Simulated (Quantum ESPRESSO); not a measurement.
# Ag3SF (invented, antiperovskite type): deformation potentials from strained cells

What does a small strain do to the gap and valleys of Ag3SF (invented, antiperovskite type)? The cell was relaxed beforehand at this level; its volume lies 53.2 % under that of the starting entry.

Method: DFT PBEsol, scalar-relativistic, plane waves, GBRV ultrasoft pseudopotentials, in Quantum ESPRESSO 7.5.

### Step 1. The starting structure

Symmetry: Pm-3m, No. 221, cubic system. The conventional cell has a = 4.643 Å, b = 4.643 Å, c = 4.643 Å, α = 90.00°, β = 90.00°, γ = 90.00°. Nearest to F lie 12 Ag at 3.28 Å. Nearest to S lie 6 Ag at 2.32 Å. Ag has 2 S at 2.32 Å nearest. Farther neighbours and most contacts between anions are not listed.

As a file:

```cif
data_structure
_symmetry_space_group_name_H-M 'P 1'
_symmetry_Int_Tables_number 1
_cell_length_a 4.6434
_cell_length_b 4.6434
_cell_length_c 4.6434
_cell_angle_alpha 90.000
_cell_angle_beta 90.000
_cell_angle_gamma 90.000
_cell_volume 100.12
loop_
_atom_site_label
_atom_site_type_symbol
_atom_site_fract_x
_atom_site_fract_y
_atom_site_fract_z
_atom_site_occupancy
F1 F 0.00000 0.00000 0.00000 1
S2 S 0.50000 0.50000 0.50000 1
Ag3 Ag 0.50000 0.50000 0.00000 1
Ag4 Ag 0.50000 0.00000 0.50000 1
Ag5 Ag 0.00000 0.50000 0.50000 1
```

### Step 2. Ground state

The self-consistent density of the unstrained cell, on which its band runs build.

Input file scf.in:

```
&control
   calculation = 'scf'
   prefix = 'x'
   outdir = './tmp'
   pseudo_dir = './pseudo'
   tprnfor = .true.
   tstress = .true.
/
&system
   ibrav = 0
   nat = 5
   ntyp = 3
   ecutwfc = 45.0
   ecutrho = 270.0
   occupations = 'smearing'
   smearing = 'mv'
   degauss = 0.02
/
&electrons
   conv_thr = 1.0d-12
   mixing_beta = 0.7
   electron_maxstep = 100
/
ATOMIC_SPECIES
 F      18.9984  F.upf
 S      32.0600  S.upf
 Ag    107.8682  Ag.upf
CELL_PARAMETERS angstrom
     4.643419268    0.000000000    0.000000000
     0.000000000    4.643419268    0.000000000
     0.000000000    0.000000000    4.643419268
ATOMIC_POSITIONS crystal
 F      0.000000000   0.000000000   0.000000000
 S      0.500000000   0.500000000   0.500000000
 Ag     0.500000000   0.500000000   0.000000000
 Ag     0.500000000   0.000000000   0.500000000
 Ag     0.000000000   0.500000000   0.500000000
K_POINTS automatic
 6 6 6 0 0 0
```

Started as:

```console
$ OMP_NUM_THREADS=1 mpirun -n 4 pw.x -nk 4 -in scf.in > scf.out
```

What it wrote:

```text
Program PWSCF v.7.5

     This program is part of the open-source Quantum ESPRESSO suite
     for quantum simulation of materials; please cite
         "P. Giannozzi et al., J. Phys.:Condens. Matter 21 395502 (2009);
         "P. Giannozzi et al., J. Phys.:Condens. Matter 29 465901 (2017);
         "P. Giannozzi et al., J. Chem. Phys. 152 154105 (2020);
     in publications or presentations arising from this work. More details at

[...]
Computing stress (Cartesian axis) and pressure

          total   stress  (Ry/bohr**3)                   (kbar)     P=       -0.02
  -0.00000011   0.00000000   0.00000000           -0.02        0.00        0.00
   0.00000000  -0.00000011   0.00000000            0.00       -0.02        0.00
   0.00000000   0.00000000  -0.00000011            0.00        0.00       -0.02

     Writing all to output data dir ./tmp/x.save/ :
     XML data file, charge density, pseudopotentials, collected wavefunctions

   JOB DONE.
[key lines of the parts left out:]
!    total energy              =    -959.08727437 Ry
the Fermi energy is     9.2201 ev
convergence has been achieved in  17 iterations
```

It took 26 s on 4 MPI ranks of Arm Neoverse V1, shared host; peak memory 0.13 GiB.

This step gave:

```yaml
free_energy: -13049.0471 eV
energy_per_atom: -2609.8094 eV
volume_per_atom: 20.02 Å³
pressure: -0.002 GPa
gap_on_the_ground_state_mesh: 1.626 eV
```

At this level the gap is 1.63 eV on the k-mesh of the self-consistent run, which can miss the band edges.

### Step 3. Effective masses

The curvature is taken from levels at small steps around each extremum, in 13 directions and at two step lengths.

Input file bands.in:

```
&control
  verbosity = 'high'
   calculation = 'bands'
   prefix = 'x'
   outdir = './tmp'
   pseudo_dir = './pseudo'
/
&system
  nbnd = 46
   ibrav = 0
   nat = 5
   ntyp = 3
   ecutwfc = 45.0
   ecutrho = 270.0
   occupations = 'smearing'
   smearing = 'mv'
   degauss = 0.02
/
&electrons
  diago_full_acc = .true.
  diago_thr_init = 1.0d-9
   conv_thr = 1.0d-12
   mixing_beta = 0.7
   electron_maxstep = 100
/
ATOMIC_SPECIES
 F      18.9984  F.upf
 S      32.0600  S.upf
 Ag    107.8682  Ag.upf
CELL_PARAMETERS angstrom
     4.643419268    0.000000000    0.000000000
     0.000000000    4.643419268    0.000000000
     0.000000000    0.000000000    4.643419268
ATOMIC_POSITIONS crystal
 F      0.000000000   0.000000000   0.000000000
 S      0.500000000   0.500000000   0.500000000
 Ag     0.500000000   0.500000000   0.000000000
 Ag     0.500000000   0.000000000   0.500000000
 Ag     0.000000000   0.500000000   0.500000000
K_POINTS crystal
 212
   0.000000000  0.000000000  0.000000000 1
   0.005912185  0.000000000  0.000000000 1
   0.000000000  0.005912185  0.000000000 1
   0.000000000  0.000000000  0.005912185 1
   0.004180546  0.004180546  0.000000000 1
   0.004180546 -0.004180546  0.000000000 1
   0.004180546  0.000000000  0.004180546 1
   0.004180546  0.000000000 -0.004180546 1
      [... 204 more points cut here ...]
```

Started as:

```console
$ OMP_NUM_THREADS=1 mpirun -n 4 pw.x -nk 4 -in bands.in > bands.out
```

What it wrote:

```text
[banner, memory and clock lines left out]
Program PWSCF v.7.5

     Atomic positions and unit cell read from directory:
     ./tmp/x.save/

     Message from routine setup:
     using ibrav=0 with symmetry is DISCOURAGED, use correct ibrav instead

     G-vector sticks info

     bravais-lattice index     =            0
     lattice parameter (alat)  =       8.7748  a.u.
     unit-cell volume          =     675.6321 (a.u.)^3
     number of atoms/cell      =            5
     number of atomic types    =            3
     number of electrons       =        70.00
[...]
k = 0.0000 0.0059 0.0000 (  3407 PWs)   bands (ev):

[...]
15.9186  18.1006  18.1006  18.1008  19.5420  19.5444

          k = 0.0000 0.0000 0.0059 (  3407 PWs)   bands (ev):

[...]
15.9186  18.1006  18.1006  18.1008  19.5420  19.5444

     [... levels at further points cut ...]
          k = 0.0341-0.5341-0.5341 (  3449 PWs)   bands (ev):

[...]
5.1524   5.1671   5.2798   5.3456   5.5864   6.5930   6.6120   7.2772
     7.5667   8.1083   8.1354  10.6641  10.7934  14.4223  14.4337  14.9987
    14.9996  17.2788  17.4641  18.7066  18.7692  19.9855

     XML data file, pseudopotentials, collected wavefunctions
```

Elapsed: 92 s, on 4 MPI ranks; peak memory 0.09 GiB.

Numbers from this step:

* gap: 1.626 eV
* least direct gap at the extrema: 2.432 eV

Principal masses from central differences at 0.008 and 0.03 1/Å; none where several bands meet, where no mass tensor could be fitted or where the gap at the point is too small for a parabola; 0.04 and 0.08 1/Å away from Γ, extrapolated to zero step, since the plane-wave count jumps with k. Band extrema:

| band | point | k1 | k2 | k3 | valleys in the zone | degeneracy | E - E_VBM (eV) | direct gap there (eV) | m1 (m_e) | m2 (m_e) | m3 (m_e) | DOS mass of one valley (m_e) | conductivity mass (m_e) | non-parabolicity (1/eV) |
| --- | --- | --- | --- | --- | --- | --- | --- | --- | --- | --- | --- | --- | --- | --- |
| conduction | Γ | 0 | 0 | 0 | 1 | 1 | 1.626 | 2.463 | 0.394 | 0.394 | 0.394 | 0.394 | 0.394 | - |
| conduction | X | 0 | 0 | -0.5 | 3 | 1 | 2.396 | 3.089 | 0.499 | 0.499 | 23.1 | 1.79 | 0.74 | - |
| conduction | M | 0 | -0.5 | -0.5 | 3 | 1 | 2.432 | 2.432 | 0.207 | 0.207 | 0.72 | 0.314 | 0.272 | - |
| valence | M | 0 | -0.5 | -0.5 | 3 | 2 | 0 | 2.432 | - | - | - | - | - | - |

The refined gap is 1.626 eV, within a few meV of the value on the ground-state mesh.

### Step 4. Ground state of the strained cell: uniform, +1 %

Uniform scaling of the cell gives the volume potentials and the stiffness against it.

The cell differs from the one that the last finished run ended in (a 4.643 → 4.690 Å, b 4.643 → 4.690 Å, c 4.643 → 4.690 Å).

scf.in: that of step 2 with these lines changed.

```diff
@@ -19,3 +19,3 @@
 &electrons
-   conv_thr = 1.0d-12
+   conv_thr = 1.0d-10
    mixing_beta = 0.7
@@ -28,5 +28,5 @@
 CELL_PARAMETERS angstrom
-     4.643419268    0.000000000    0.000000000
-     0.000000000    4.643419268    0.000000000
-     0.000000000    0.000000000    4.643419268
+     4.689853461    0.000000000    0.000000000
+     0.000000000    4.689853461    0.000000000
+     0.000000000    0.000000000    4.689853461
 ATOMIC_POSITIONS crystal
@@ -38,2 +38,2 @@
 K_POINTS automatic
- 6 6 6 0 0 0
+ 4 4 4 0 0 0
```

Started as:

```console
$ OMP_NUM_THREADS=1 mpirun -n 4 pw.x -nk 4 -in scf.in > scf.out
```

What it wrote:

```text
[banner, memory and clock lines left out]
Program PWSCF v.7.5

     Message from routine setup:
     using ibrav=0 with symmetry is DISCOURAGED, use correct ibrav instead

     G-vector sticks info

     bravais-lattice index     =            0
     lattice parameter (alat)  =       8.8625  a.u.
     unit-cell volume          =     696.1045 (a.u.)^3
     number of atoms/cell      =            5
     number of atomic types    =            3
[...]
Total force =     0.000000     Total SCF correction =     0.000000

     Computing stress (Cartesian axis) and pressure

          total   stress  (Ry/bohr**3)                   (kbar)     P=      -17.47
  -0.00011879   0.00000000   0.00000000          -17.47        0.00        0.00
   0.00000000  -0.00011879   0.00000000            0.00      -17.47        0.00
   0.00000000   0.00000000  -0.00011879            0.00        0.00      -17.47

     XML data file, charge density, pseudopotentials, collected wavefunctions
[key lines of the parts left out:]
!    total energy              =    -959.08679325 Ry
the Fermi energy is     8.6944 ev
convergence has been achieved in  16 iterations
```

It took 18 s on 4 MPI ranks; peak memory 0.17 GiB.

A gap read on the k-mesh alone can miss the band edges.

### Step 5. Strained cell: uniform, +1 %

The levels at the band extrema in this cell.

Input file bands.in:

```
&control
  verbosity = 'high'
   calculation = 'bands'
   prefix = 'x'
   outdir = './tmp'
   pseudo_dir = './pseudo'
/
&system
  nbnd = 43
   ibrav = 0
   nat = 5
   ntyp = 3
   ecutwfc = 45.0
   ecutrho = 270.0
   occupations = 'smearing'
   smearing = 'mv'
   degauss = 0.02
/
&electrons
  diago_full_acc = .true.
  diago_thr_init = 1.0d-9
   conv_thr = 1.0d-10
   mixing_beta = 0.7
   electron_maxstep = 100
/
ATOMIC_SPECIES
 F      18.9984  F.upf
 S      32.0600  S.upf
 Ag    107.8682  Ag.upf
CELL_PARAMETERS angstrom
     4.689853461    0.000000000    0.000000000
     0.000000000    4.689853461    0.000000000
     0.000000000    0.000000000    4.689853461
ATOMIC_POSITIONS crystal
 F      0.000000000   0.000000000   0.000000000
 S      0.500000000   0.500000000   0.500000000
 Ag     0.500000000   0.500000000   0.000000000
 Ag     0.500000000   0.000000000   0.500000000
 Ag     0.000000000   0.500000000   0.500000000
K_POINTS crystal
 4
   0.000000000  0.000000000  0.000000000 1
   0.000000000  0.500000000  0.500000000 1
   0.500000000  0.000000000  0.500000000 1
   0.500000000  0.500000000  0.000000000 1
```

Started as:

```console
$ OMP_NUM_THREADS=1 mpirun -n 4 pw.x -nk 4 -in bands.in > bands.out
```

What it wrote:

```text
[banner, memory and clock lines left out]
Program PWSCF v.7.5

     Atomic positions and unit cell read from directory:
     ./tmp/x.save/

     Message from routine setup:
     using ibrav=0 with symmetry is DISCOURAGED, use correct ibrav instead

     G-vector sticks info

     bravais-lattice index     =            0
     lattice parameter (alat)  =       8.8625  a.u.
     unit-cell volume          =     696.1045 (a.u.)^3
     number of atoms/cell      =            5
     number of atomic types    =            3
     number of electrons       =        70.00
[...]
3.5530   4.0082   4.0082   4.0082   4.1828   4.1828   4.4213   4.4213
[...]
15.3858  17.5451  17.5451

          k = 0.0000 0.5000 0.5000 (  3556 PWs)   bands (ev):

[...]
14.4173  16.8195  17.0707

          k = 0.5000 0.0000 0.5000 (  3556 PWs)   bands (ev):

[...]
14.4173  16.8195  17.0707

          k = 0.5000 0.5000 0.0000 (  3556 PWs)   bands (ev):

[...]
4.8075   4.8075   4.8965   4.9323   5.1936   6.2255   6.2255   6.8133
     7.1945   7.7049   7.7049  10.2026  10.2518  14.0148  14.0148  14.4173
    14.4173  16.8195  17.0707

     XML data file, pseudopotentials, collected wavefunctions
```

Wall time 2.8 s (4 MPI ranks); peak memory 0.17 GiB.

From the highest filled level of the list; bands 1 to 35 are filled. Levels at the listed points:

| k1 | k2 | k3 | band 33 (eV) | band 34 (eV) | band 35 (eV) | band 36 (eV) | band 37 (eV) | band 38 (eV) |
| --- | --- | --- | --- | --- | --- | --- | --- | --- |
| 0 | 0 | 0 | -0.7572 | -0.7572 | -0.7572 | 1.484 | 3.657 | 3.657 |
| 0 | 0.5 | 0.5 | -0.5104 | 0 | 0 | 2.498 | 2.547 | 6.31 |
| 0.5 | 0 | 0.5 | -0.5104 | 0 | 0 | 2.498 | 2.547 | 6.31 |
| 0.5 | 0.5 | 0 | -0.5104 | 0 | 0 | 2.498 | 2.547 | 6.31 |

### Step 6. Ground state of the strained cell: uniform, -1 %

The opposite sign, so that central differences cancel the even orders.

The cell differs from the one that the last finished run ended in (a 4.690 → 4.597 Å, b 4.690 → 4.597 Å, c 4.690 → 4.597 Å).

scf.in: that of step 4 with these lines changed.

```diff
@@ -28,5 +28,5 @@
 CELL_PARAMETERS angstrom
-     4.689853461    0.000000000    0.000000000
-     0.000000000    4.689853461    0.000000000
-     0.000000000    0.000000000    4.689853461
+     4.596985075    0.000000000    0.000000000
+     0.000000000    4.596985075    0.000000000
+     0.000000000    0.000000000    4.596985075
 ATOMIC_POSITIONS crystal
```

Started as:

```console
$ OMP_NUM_THREADS=1 mpirun -n 4 pw.x -nk 4 -in scf.in > scf.out
```

What it wrote:

```text
[banner, memory and clock lines left out]
Program PWSCF v.7.5

     Message from routine setup:
     using ibrav=0 with symmetry is DISCOURAGED, use correct ibrav instead

     G-vector sticks info

     bravais-lattice index     =            0
     lattice parameter (alat)  =       8.6870  a.u.
     unit-cell volume          =     655.5652 (a.u.)^3
     number of atoms/cell      =            5
     number of atomic types    =            3
[...]
Total force =     0.000000     Total SCF correction =     0.000000

     Computing stress (Cartesian axis) and pressure

          total   stress  (Ry/bohr**3)                   (kbar)     P=       21.47
   0.00014592   0.00000000   0.00000000           21.47        0.00        0.00
   0.00000000   0.00014592   0.00000000            0.00       21.47        0.00
   0.00000000   0.00000000   0.00014592            0.00        0.00       21.47

     XML data file, charge density, pseudopotentials, collected wavefunctions
[key lines of the parts left out:]
!    total energy              =    -959.08488203 Ry
the Fermi energy is     9.7444 ev
convergence has been achieved in  15 iterations
```

Run time: 16 s. Hardware: 4 MPI ranks; peak memory 0.17 GiB; 65 s of CPU time.

The run ends at a pressure of 2.15 GPa.

### Step 7. Strained cell: uniform, -1 %

bands.in: that of step 5 with these lines changed.

```diff
@@ -30,5 +30,5 @@
 CELL_PARAMETERS angstrom
-     4.689853461    0.000000000    0.000000000
-     0.000000000    4.689853461    0.000000000
-     0.000000000    0.000000000    4.689853461
+     4.596985075    0.000000000    0.000000000
+     0.000000000    4.596985075    0.000000000
+     0.000000000    0.000000000    4.596985075
 ATOMIC_POSITIONS crystal
```

Started as:

```console
$ OMP_NUM_THREADS=1 mpirun -n 4 pw.x -nk 4 -in bands.in > bands.out
```

What it wrote:

```text
[banner, memory and clock lines left out]
Program PWSCF v.7.5

     Atomic positions and unit cell read from directory:
     ./tmp/x.save/

     Message from routine setup:
     using ibrav=0 with symmetry is DISCOURAGED, use correct ibrav instead

     G-vector sticks info

     bravais-lattice index     =            0
     lattice parameter (alat)  =       8.6870  a.u.
     unit-cell volume          =     655.5652 (a.u.)^3
     number of atoms/cell      =            5
     number of atomic types    =            3
     number of electrons       =        70.00
[...]
4.1546   4.6876   4.6876   4.6876   4.8630   4.8630   5.1268   5.1268
[...]
16.4739  18.6832  18.6832

          k = 0.0000 0.5000 0.5000 (  3348 PWs)   bands (ev):

[...]
15.4076  17.9169  18.3434

          k = 0.5000 0.0000 0.5000 (  3348 PWs)   bands (ev):

[...]
15.4076  17.9169  18.3434

          k = 0.5000 0.5000 0.0000 (  3348 PWs)   bands (ev):

[...]
5.5381   5.5381   5.6619   5.7089   6.0032   7.0078   7.0078   7.7612
     7.9753   8.6047   8.6047  10.9694  11.2609  15.2095  15.2095  15.4076
    15.4076  17.9169  18.3434

     XML data file, pseudopotentials, collected wavefunctions
```

Wall time 2.7 s (4 MPI ranks); peak memory 0.17 GiB.

From the highest filled level of the list; bands 1 to 35 are filled. Levels at the listed points:

| k1 | k2 | k3 | band 33 (eV) | band 34 (eV) | band 35 (eV) | band 36 (eV) | band 37 (eV) | band 38 (eV) |
| --- | --- | --- | --- | --- | --- | --- | --- | --- |
| 0 | 0 | 0 | -0.9247 | -0.9247 | -0.9247 | 1.782 | 3.82 | 3.82 |
| 0 | 0.5 | 0.5 | -0.6294 | 0 | 0 | 2.365 | 2.656 | 6.605 |
| 0.5 | 0 | 0.5 | -0.6294 | 0 | 0 | 2.365 | 2.656 | 6.605 |
| 0.5 | 0.5 | 0 | -0.6294 | 0 | 0 | 2.365 | 2.656 | 6.605 |

### Step 8. Ground state of the strained cell: along z, +1 %

A stretch along z lowers the symmetry: it can split degenerate edges and shift valleys on the z axis against those on x and y.

The cell differs from the one that the last finished run ended in (a 4.597 → 4.643 Å, b 4.597 → 4.643 Å, c 4.597 → 4.690 Å).

scf.in: that of step 6 with these lines changed.

```diff
@@ -28,5 +28,5 @@
 CELL_PARAMETERS angstrom
-     4.596985075    0.000000000    0.000000000
-     0.000000000    4.596985075    0.000000000
-     0.000000000    0.000000000    4.596985075
+     4.643419268    0.000000000    0.000000000
+     0.000000000    4.643419268    0.000000000
+     0.000000000    0.000000000    4.689853461
 ATOMIC_POSITIONS crystal
```

Started as:

```console
$ OMP_NUM_THREADS=1 mpirun -n 4 pw.x -nk 4 -in scf.in > scf.out
```

What it wrote:

```text
[banner, memory and clock lines left out]
Program PWSCF v.7.5

     Message from routine setup:
     using ibrav=0 with symmetry is DISCOURAGED, use correct ibrav instead

     G-vector sticks info

     bravais-lattice index     =            0
     lattice parameter (alat)  =       8.7748  a.u.
     unit-cell volume          =     682.3885 (a.u.)^3
     number of atoms/cell      =            5
     number of atomic types    =            3
[...]
Total force =     0.000000     Total SCF correction =     0.000000

     Computing stress (Cartesian axis) and pressure

          total   stress  (Ry/bohr**3)                   (kbar)     P=       -5.78
  -0.00001250   0.00000000   0.00000000           -1.84        0.00        0.00
   0.00000000  -0.00001250   0.00000000            0.00       -1.84        0.00
   0.00000000   0.00000000  -0.00009283            0.00        0.00      -13.66

     XML data file, charge density, pseudopotentials, collected wavefunctions
[key lines of the parts left out:]
!    total energy              =    -959.08715939 Ry
the Fermi energy is     9.0332 ev
convergence has been achieved in  16 iterations
```

Run time: 25 s. Hardware: 4 MPI ranks; peak memory 0.17 GiB; 100 s of CPU time.

The run ends at a pressure of -0.58 GPa.

[end of part 1 of 2]

[Launcher and loader lines and one remark on files are left out of these logs.]

[Logs are printed without paths, hosts, clocks, repeated set-up lines and the standing remarks that a program may print on its own settings, such as how far it seeks lower states.]

[Hosts, paths, dates, database ids (printed as entryN), source tags and the programs' standing remarks are cut or masked in the printed files.]
